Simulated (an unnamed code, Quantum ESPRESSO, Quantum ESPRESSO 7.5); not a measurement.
# Thickness dependence of 1T-PtTe2

Wanted: polarisability and band edges of 1T-PtTe2, layer by layer.

Method: plane-wave DFT, PBE, SG15 norm-conserving pseudopotentials (geometry by the unnamed code with PAW datasets; geometry under PBE and PBE-D3(BJ)), in Quantum ESPRESSO 7.5.

## Step 1: Set-up

The cell holds 3 atoms: 2 Te and 1 Pt. Cell: a = 4.020 Å, b = 4.020 Å, c = 19.448 Å, α = 90.0°, β = 90.0°, γ = 120.0°. It derives from PtTe2. Vacuum lies along c.

## Step 2: Relaxation with the unnamed code, 1 layer

A relaxation in the unnamed code fixes the structure of this slab for the runs on it.

File input.yaml:

```yaml
crystal:
  lattice:
    - [4.02, 0.0, 0.0]
    - [-2.01, 3.4814221232, 0.0]
    - [0.0, 0.0, 19.4483267756]
  atoms:
    - { symbol: Te, position: [0.6666666667, 0.3333333333, 0.4370555934] }
    - { symbol: Pt, position: [0.0, 0.0, 0.5] }
    - { symbol: Te, position: [0.3333333333, 0.6666666667, 0.5629444066] }
kpoints:
  mp_grid: { grid: [6, 6, 1] }
hamiltonian:
  xc: pbe
scf:
  occupations: { method: fermi_dirac, width: 0.05 }
  convergence: { dr2_threshold: 1.0e-08 }
efield:
  axis: 3
  dipole_correction: true
  ramp_position: 0.97
  ramp_width: 0.04
relax:
  f_tol: 0.01
  cell: { fix: [c, alpha, beta] }
output:
  write_potential: true
  write_density: true
  volumetric_format: npy
```

The run is started by

```console
dft run input.yaml --threads 8 --pin off --max-ram 16384MiB --backend cpu --events-out ev --progress --plain --runs-dir out
```

Numbers of over 12 decimals in the logs are rounded to 6 here.

Output:

```text
Warning: relax.cell: scf.convergence.dr2_threshold = 1e-8 eV is looser than the 3e-10 eV advised for a relaxation that steers and ends on the stress (1e-10 eV for each atom of the cell: 3). What an SCF threshold leaves in a stress goes as its square root, and in the free energy as the threshold itself, and one threshold admits the most on a small cell: [figures from the program's tests cut] Set scf.convergence.dr2_threshold to 3e-10 eV or tighter. The threshold is an SCF's pass mark: one that does not reach it within its budget of iterations ends unconverged, or closes short of it on a stop that the run arms, and scf.convergence.dr2_threshold's page says what that costs each kind of run
Engine: dft, aarch64-unknown-linux-gnu
Pseudopotentials: kind: paw
Pseudopotential: Te, paw, valence charge 16, recommended cutoff 420 eV (normal), Te.paw
Pseudopotential: Pt, paw, valence charge 18, recommended cutoff 420 eV (normal), Pt.paw
Functional definition: PBE
  parameter kappa = 0.804
  parameter beta = 0.066725
  exchange = pbe_x(kappa = kappa, mu = beta*pi^2/3)
  correlation = pbe_c(beta = beta)
Crystal: 3 atoms, lattice volume = 272.185 Å³
Basis set: ecut = 420 eV, 5357 PW (Γ), exchange–correlation on 54×54×270 points (8 copies of the dense FFT grid, shifted against one another)
Bands: 30, of which v1, the nominal top of the filled ones, is band 25 counted from 1 (24 counted from 0)
Symmetry: 6 space group operations
k-points: 7 of 36 (time reversal used)
Non-local potential: Te, projectors of the file, l = 0: 2, l = 1: 2, l = 2: 2, l = 3: 2
Non-local potential: Pt, projectors of the file, l = 0: 3, l = 1: 2, l = 2: 2, l = 3: 1
PAW form: soft (Blöchl's): semilocal exchange-correlation on the pseudo side does not see the compensation charge
PAW one-centre angular grid: Te, 590 points (default); XC on 64 Gauss nodes
PAW one-centre angular grid: Pt, 590 points (default); XC on 64 Gauss nodes
Initial density: superposition of atomic densities (neutral atoms: chi_scale 0, normalization atom), corrected by the library's trained network
Initial wavefunctions: pseudopotential atomic-orbital guess
Functional: x = pbe(κ = 0.804, μ = 0.219515), c = pbe(β = 0.066725)
SCF iter   1: F=—  HF=-26483.694797 eV  |F-HF|=—  |Δ(HF+E_count)|=         —  Δρ=1.79e-3  dr2=1.03e-2  ethr=1.77e-3  p=0.000 e·Å  D=5.45e-5 V/Å  ΔV_dip=-0.00 eV  dr2_dipole=3.36e-7  V_vac-E_F(+/−)=4.31/4.31 eV  ⟨swp⟩=8.6  Hψ=1034  notcnv=0
efield: sawtooth ramp at fractional position 0.9700 (set: `efield.ramp_position`, or a place that a band, a saddle search or an elastic batch's reference lends), width 0.0400; the density the first Hamiltonian is built on has a dipole p = 0.000 e·Å; the dipole correction subtracts the counter field D = 5.45e-5 V/Å, which shifts the + side's vacuum level by -0.00 eV against the − side's; the planar-averaged density in the ramp window peaks in size at 1.0e-5 e/Å³
preconditioner: auto → Resta (q_TF=auto, 2.057 Å⁻¹)  ε∞=2.4  [insulator: Δε(μ)=1.098 eV  Ē_g=8.808 eV  σ=0.050 eV  W_gap=1.00  n_scr=54 (ndim 8)  ℏωp=10.6 eV  f_vac=0.686  D(μ)=0.00/eV (n_scr^D=0)  ε∞_Penn≈2.4  vacuum switching on, ρ_ref=5.6e-3 e/Å³]
SCF iter   2: F=—  HF=-26483.692044 eV  |F-HF|=—  |Δ(HF+E_count)|=   2.75e-3  Δρ=7.95e-4  dr2=3.96e-3  ethr=2.05e-5  p=-0.000 e·Å  D=-1.00e-4 V/Å  ΔV_dip=0.00 eV  dr2_dipole=1.37e-6  V_vac-E_F(+/−)=4.28/4.28 eV  ⟨swp⟩=3.3  Hψ=543  notcnv=0
SCF iter   3: F=—  HF=-26483.691850 eV  |F-HF|=—  |Δ(HF+E_count)|=   1.94e-4  Δρ=5.22e-4  dr2=7.69e-4  ethr=7.92e-6  p=0.000 e·Å  D=1.40e-4 V/Å  ΔV_dip=-0.00 eV  dr2_dipole=1.44e-6  V_vac-E_F(+/−)=4.25/4.25 eV  ⟨swp⟩=2.1  Hψ=300  notcnv=0
SCF iter   4: F=—  HF=-26483.691927 eV  |F-HF|=—  |Δ(HF+E_count)|=   7.66e-5  Δρ=1.53e-4  dr2=5.77e-5  ethr=1.54e-6  p=-0.000 e·Å  D=-1.11e-4 V/Å  ΔV_dip=0.00 eV  dr2_dipole=1.12e-6  V_vac-E_F(+/−)=4.24/4.24 eV  ⟨swp⟩=2.0  Hψ=308  notcnv=0
SCF iter   5: F=—  HF=-26483.691962 eV  |F-HF|=—  |Δ(HF+E_count)|=   3.53e-5  Δρ=5.38e-5  dr2=5.31e-5  ethr=1.15e-7  p=0.001 e·Å  D=3.78e-4 V/Å  ΔV_dip=-0.01 eV  dr2_dipole=1.31e-5  V_vac-E_F(+/−)=4.24/4.24 eV  ⟨swp⟩=2.0  Hψ=295  notcnv=0
SCF iter   6: F=—  HF=-26483.691948 eV  |F-HF|=—  |Δ(HF+E_count)|=   1.43e-5  Δρ=2.10e-5  dr2=2.77e-6  ethr=1.06e-7  p=-0.000 e·Å  D=-7.56e-5 V/Å  ΔV_dip=0.00 eV  dr2_dipole=4.13e-7  V_vac-E_F(+/−)=4.24/4.24 eV  ⟨swp⟩=2.0  Hψ=236  notcnv=0
SCF iter   7: F=—  HF=-26483.692025 eV  |F-HF|=—  |Δ(HF+E_count)|=   7.69e-5  Δρ=6.75e-6  dr2=2.45e-7  ethr=5.54e-9  p=-0.000 e·Å  D=-1.78e-5 V/Å  ΔV_dip=0.00 eV  dr2_dipole=2.01e-8  V_vac-E_F(+/−)=4.24/4.24 eV  ⟨swp⟩=2.0  Hψ=275  notcnv=0  defer=1
SCF iter   8: F=-26483.692025 eV  HF=-26483.692025 eV  |F-HF|=6.41e-9  |Δ(HF+E_count)|=   1.74e-7  Δρ=1.47e-6  dr2=9.23e-9  ethr=2.00e-11  p=-0.000 e·Å  D=-5.19e-6 V/Å  ΔV_dip=0.00 eV  dr2_dipole=2.07e-11  V_vac-E_F(+/−)=4.24/4.24 eV  ⟨swp⟩=8.9  Hψ=1499  notcnv=0
SCF 1 converged in 8 iterations: F = -26483.692025 eV  dr2 = 9.23e-9
  greatest PAW one-centre occupation: 1.000 electrons in one spin orbital (limit 2), on the Pt atom at site 1 (counted from 0), in its partial waves of l = 0
relax step   1: F+E_penalty+E_count = -26483.69202490 eV  Δ(F+E_penalty+E_count) = +0.000e0 eV  max|allowed force component| = 1.977e0 eV/Å  Δτ_max = 0.0000 Å  P = +2.817 GPa  Ω = 272.185 Å³  fix = [c, alpha, beta]  reactions: c +2.850 GPa  (8 SCF iters, accepted)
Crystal: 3 atoms, lattice volume = 276.847 Å³
Basis set: ecut = 420 eV, 5453 PW (Γ), exchange–correlation on 54×54×270 points (8 copies of the dense FFT grid, shifted against one another)
Initial density: handed on by an earlier stage of this run
Initial wavefunctions: those handed on with the density
iter 1 solved again at ethr=1.27e-4 eV; its pass at ethr=3.10e-3 eV (dr2=6.35e-2 eV) is discarded
SCF iter   1: F=—  HF=-26483.989513 eV  |F-HF|=—  |Δ(HF+E_count)|=         —  Δρ=5.67e-3  dr2=6.64e-2  ethr=1.27e-4  p=0.000 e·Å  D=2.57e-6 V/Å  ΔV_dip=-0.00 eV  dr2_dipole=6.71e-11  V_vac-E_F(+/−)=4.52/4.52 eV  ⟨swp⟩=1.9  Hψ=1276  notcnv=0
efield: sawtooth ramp at fractional position 0.9700 (set: `efield.ramp_position`, or a place that a band, a saddle search or an elastic batch's reference lends), width 0.0400; the density the first Hamiltonian is built on has a dipole p = 0.000 e·Å; the dipole correction subtracts the counter field D = 2.57e-6 V/Å, which shifts the + side's vacuum level by -0.00 eV against the − side's; the planar-averaged density in the ramp window peaks in size at 1.5e-6 e/Å³
[...]
SCF 3 converged in 9 iterations: F = -26484.006081 eV  dr2 = 3.58e-10
relax step   3: F+E_penalty+E_count = -26484.00608077 eV  Δ(F+E_penalty+E_count) = -2.481e-2 eV  max|allowed force component| = 1.133e-1 eV/Å  Δτ_max = 0.0559 Å  P = +0.022 GPa  Ω = 275.668 Å³  energy of the carried Pulay correction = -2.484e-4 eV  fix = [c, alpha, beta]  reactions: c +0.181 GPa  (9 SCF iters, accepted)
[...]
relax step   4: F+E_penalty+E_count = -26484.00889134 eV  Δ(F+E_penalty+E_count) = -2.811e-3 eV  max|allowed force component| = 2.568e-4 eV/Å  Δτ_max = 0.0177 Å  P = -0.042 GPa  Ω = 273.896 Å³  energy of the carried Pulay correction = -1.225e-4 eV  fix = [c, alpha, beta]  reactions: c +0.001 GPa  (8 SCF iters, accepted)
[...]
relax step   5: F+E_penalty+E_count = -26484.00911655 eV  Δ(F+E_penalty+E_count) = -2.252e-4 eV  max|allowed force component| = 2.181e-3 eV/Å  Δτ_max = 0.0033 Å  P = -0.005 GPa  Ω = 273.101 Å³  energy of the carried Pulay correction = -6.564e-5 eV  fix = [c, alpha, beta]  reactions: c -0.003 GPa  (7 SCF iters, accepted)
Initial wavefunctions: pseudopotential atomic-orbital guess (no wavefunctions were taken with the density)
iter 1 solved again at ethr=1.16e-6 eV; its pass at ethr=3.10e-3 eV (dr2=5.78e-4 eV) is discarded
SCF iter   1: F=—  HF=-26484.008454 eV  |F-HF|=—  |Δ(HF+E_count)|=         —  Δρ=3.57e-5  dr2=9.15e-8  ethr=1.16e-6  p=0.000 e·Å  D=5.62e-6 V/Å  ΔV_dip=-0.00 eV  dr2_dipole=2.21e-10  V_vac-E_F(+/−)=4.34/4.34 eV  ⟨swp⟩=3.3  Hψ=1530  notcnv=0
efield: sawtooth ramp at fractional position 0.9700 (set: `efield.ramp_position`, or a place that a band, a saddle search or an elastic batch's reference lends), width 0.0400; the density the first Hamiltonian is built on has a dipole p = 0.000 e·Å; the dipole correction subtracts the counter field D = 5.62e-6 V/Å, which shifts the + side's vacuum level by -0.00 eV against the − side's; the planar-averaged density in the ramp window peaks in size at 4.6e-6 e/Å³
eigensolver tolerance schedule: the retry pair's looser diagonalisation over-reported the residual by 6307.30 of it (diagonalisation noise at an unbounded share of the residual, at the tolerance the schedule requests for it); recorded, not acted on — ethr = c·dr2/N_el stays at c = 1.0e-1
preconditioner: auto → Resta (q_TF=auto, 2.056 Å⁻¹)  ε∞=2.6  [insulator: Δε(μ)=0.997 eV  Ē_g=8.234 eV  σ=0.050 eV  W_gap=1.00  n_scr=54 (ndim 8)  ℏωp=10.5 eV  f_vac=0.670  D(μ)=0.00/eV (n_scr^D=0)  ε∞_Penn≈2.6  vacuum switching on, ρ_ref=4.9e-3 e/Å³]
SCF iter   2: F=—  HF=-26484.008934 eV  |F-HF|=—  |Δ(HF+E_count)|=   4.80e-4  Δρ=1.80e-5  dr2=3.57e-8  ethr=1.83e-10  p=0.000 e·Å  D=2.28e-6 V/Å  ΔV_dip=-0.00 eV  dr2_dipole=5.52e-10  V_vac-E_F(+/−)=4.34/4.34 eV  ⟨swp⟩=4.3  Hψ=598  notcnv=0
SCF iter   3: F=—  HF=-26484.009102 eV  |F-HF|=—  |Δ(HF+E_count)|=   1.68e-4  Δρ=7.33e-6  dr2=2.35e-8  ethr=7.13e-11  p=0.000 e·Å  D=8.47e-6 V/Å  ΔV_dip=-0.00 eV  dr2_dipole=2.58e-9  V_vac-E_F(+/−)=4.34/4.34 eV  ⟨swp⟩=3.6  Hψ=381  notcnv=0
SCF iter   4: F=—  HF=-26484.009159 eV  |F-HF|=—  |Δ(HF+E_count)|=   5.70e-5  Δρ=1.84e-6  dr2=1.76e-8  ethr=4.69e-11  p=-0.000 e·Å  D=-1.24e-6 V/Å  ΔV_dip=0.00 eV  dr2_dipole=4.54e-9  V_vac-E_F(+/−)=4.34/4.34 eV  ⟨swp⟩=3.1  Hψ=281  notcnv=0
SCF iter   5: F=-26484.009166 eV  HF=-26484.009164 eV  |F-HF|=1.97e-6  |Δ(HF+E_count)|=   4.96e-6  Δρ=8.32e-7  dr2=2.11e-9  ethr=2.00e-11  p=0.000 e·Å  D=5.21e-6 V/Å  ΔV_dip=-0.00 eV  dr2_dipole=1.14e-10  V_vac-E_F(+/−)=4.34/4.34 eV  ⟨swp⟩=10.4  Hψ=1381  notcnv=0
SCF 6 converged in 5 iterations: F = -26484.009166 eV  dr2 = 2.11e-9
relax step   6: F+E_penalty+E_count = -26484.00916569 eV  Δ(F+E_penalty+E_count) = -4.914e-5 eV  max|allowed force component| = 2.190e-3 eV/Å  Δτ_max = 0.0000 Å  P = -0.006 GPa  Ω = 273.101 Å³  fix = [c, alpha, beta]  reactions: c -0.004 GPa  stress off target by 6.71e-3 GPa on what of the cell is left free  SCF on the basis re-selected at this cell (its energy is not comparable with the rows above)  (5 SCF iters)
basis re-selected at this cell: Δ(F+E_penalty+E_count) = -4.914e-5 eV, ΔP = -0.001 GPa vs the last step (what re-selecting the basis moved, of the pressure what is left beyond the Pulay correction that the steps carried, after the strain that the cell walked since its last selection, with what the two solves' SCF thresholds leave and, on support functions, any second-order correction that the steps lacked; it is no m [...]
WARN: The input density's exchange-correlation potential varies sharply where the density is thin. Do not read a vacuum level from v_tot or v_xc, or from such a field of the output density. On a cell that repeats whose density bears no net charge and no dipole along the vacuum's axis use v_es (v_loc + v_h of the components); under efield.dipole_correction with no amplitude use v_es + v_field, which holds any external [...]
SCF converged after 5 iterations
Free energy (F): -26484.009166 eV
Harris-Foulkes:  -26484.009164 eV  (|F-HF|=1.97e-6)
Internal energy: -26484.009152 eV  (E = F + TS)
E sigma→0 (E₀):  -26484.009159 eV
Entropy (-TS):   -0.000014 eV (-0.005 meV/atom)
Fermi energy:    0.516386 eV
Dipole field:    D = -0.000007 V/Å  (p = -0.000011 e·Å, saw-weighted, corrected)
Work function:   Φ+ = 4.3386 eV   Φ− = 4.3385 eV
Levels:          The Fermi level and band energies are counted from a zero that moves with the ramp; work functions are not
--- Per-component energies (eV) ---
  E_band       = -1351.387329
  E_kinetic    = 998.404797
  E_local      = -36464.961328  (includes V_loc(G=0)·N_el)
  E_nonlocal   = -421.773531
  E_hartree    = 18048.581151
  E_xc         = -510.139249
  E_vxc        = -510.750845  (∫ρ·V_xc dr)
  E_paw        = -18779.165640  (= ΣΔE_a)
  E_vpaw       = -1049.473923  (= ΣTr[D̂ρ^β])
  E_aug_tail   = -0.000132  (compensation charges beyond the density's cutoff)
  E_efield     = 0.000000  (sawtooth field / dipole correction)
  E_vefield    = 0.000069  (∫n·V_field dr)
  E_ewald      = 10645.044781
  E_smearing   = -0.000014  (= −TS)
  E_closure    = -0.000000  (closes the sum)
  Σ components = -26484.009166   (vs F -26484.009166, Δ=0.00e0)
--- Forces (eV/Å), atoms counted from 1 ---
  atom   1  Te    -0.00000000     0.00000000     0.00219029
  atom   2  Pt    -0.00000000    -0.00000000    -0.00000103
  atom   3  Te     0.00000000    -0.00000000    -0.00218798
  max |Σ_I F_I| component: 1.28e-6 eV/Å
--- Stress (GPa, compression-positive) ---
       -0.006707       0.000000      -0.000000
        0.000000      -0.006707       0.000000
       -0.000000       0.000000      -0.003609
  P = ⅓ Tr σ = -0.0057 GPa (-0.057 kbar)
--- Band table (eV; the first three rows and the last of 7) ---
  k-point 0: bands = [... 21 lower, -1.8112, -0.5549, 0.0585, 0.0585, 2.3890, 2.3890, 3.8653, 4.1609, ... 1 higher]
  k-point 1: bands = [... 21 lower, -2.3169, -0.6675, -0.2376, -0.1818, 1.0554, 2.1060, 4.4906, 4.6588, ... 1 higher]
  k-point 2: bands = [... 21 lower, -2.7206, -1.8504, -1.1989, -0.8476, 1.2693, 2.0671, 3.4919, 5.2949, ... 1 higher]
  k-point 6: bands = [... 21 lower, -2.9793, -2.3658, -1.5753, -1.5753, 1.1553, 1.1553, 4.4887, 6.6566, ... 1 higher]
--- Relaxed structure (5 steps of the walk, 5 accepted, 1 SCFs on fresh bases) ---
  F+E_penalty+E_count = -26484.00916569 eV   max|allowed force component| = 2.190e-3 eV/Å   (the final SCF, on the basis selected at the relaxed cell)
  cell:  # Å, volume = 273.1012 Å³
    - [4.026757, 0, 0]
    - [-2.013378, 3.487274, 0]
    - [0, 0, 19.4483267756]
  atoms:
    - { symbol: Te, position: [0.666667, 0.333333, 0.428653] }
    - { symbol: Pt, position: [0, 0, 0.500000] }
    - { symbol: Te, position: [0.333333, 0.666667, 0.571347] }
```

Run time: 6.8 s. Hardware: 8 threads of Arm Neoverse V1, shared host; peak memory 0.62 GiB; 34 s of CPU time.

Relaxation path:

```tsv
step	energy less that of the first step (eV)	largest force component (eV/Å)	pressure (GPa)	volume (Å³)
1	0.0000	1.9769	2.82	272.19
2	-0.2892	0.4818	-0.83	276.85
3	-0.3141	0.1133	0.02	275.67
4	-0.3169	0.0003	-0.04	273.90
5	-0.3171	0.0022	-0.01	273.10
6*	-0.3171	0.0022	-0.01	273.10
```

Relaxation steps marked * repeat the geometry before them on a plane-wave basis chosen anew for their cell, so energy and pressure can jump there.

```tsv
cell as run	before	after	change
a (Å)	4.020	4.027	+0.2 %
b (Å)	4.020	4.027	+0.2 %
```

The atoms that moved most (Å, along periodic axes as changes of fractional coordinates times the final cell, across vacuum about the mean position):

```tsv
atom	dx	dy	dz	length
Te1	0.000	0.000	-0.163	0.163
Te3	0.000	0.000	0.163	0.163
```

The relaxed structure:

```cif
data_structure
_symmetry_space_group_name_H-M 'P 1'
_symmetry_Int_Tables_number 1
_cell_length_a 4.0268
_cell_length_b 4.0268
_cell_length_c 19.4483
_cell_angle_alpha 90.000
_cell_angle_beta 90.000
_cell_angle_gamma 120.000
_cell_volume 273.10
loop_
_atom_site_label
_atom_site_type_symbol
_atom_site_fract_x
_atom_site_fract_y
_atom_site_fract_z
_atom_site_occupancy
Te1 Te 0.66667 0.33333 0.42865 1
Pt2 Pt 0.00000 0.00000 0.50000 1
Te3 Te 0.33333 0.66667 0.57135 1
```

Read from the output:

```
free energy                                                      : -26484.0092 eV
Fermi energy                                                     : 0.5164 eV
gap by band count                                                : 0.9969 eV
symmetry operations                                              : 6
dipole along the normal                                          : -1.07e-5 e·Å
vacuum level at the upper face over a Fermi level inside the gap : 4.339 eV
vacuum level at the lower face over a Fermi level inside the gap : 4.338 eV
```

[end of part 1 of 7]

[Logs are printed without paths, hosts, clocks, repeated set-up lines and the standing remarks that a program may print on its own settings, such as how far it seeks lower states.]

[Hosts, paths, dates, database ids (printed as entryN), source tags and the programs' standing remarks are cut or masked in the printed files.]

[Maps of the electrostatic potential energy from the unnamed code leave out the sawtooth potential of an applied field or a dipole correction, so their vacuum need not be flat; planar profiles and work functions include it.]
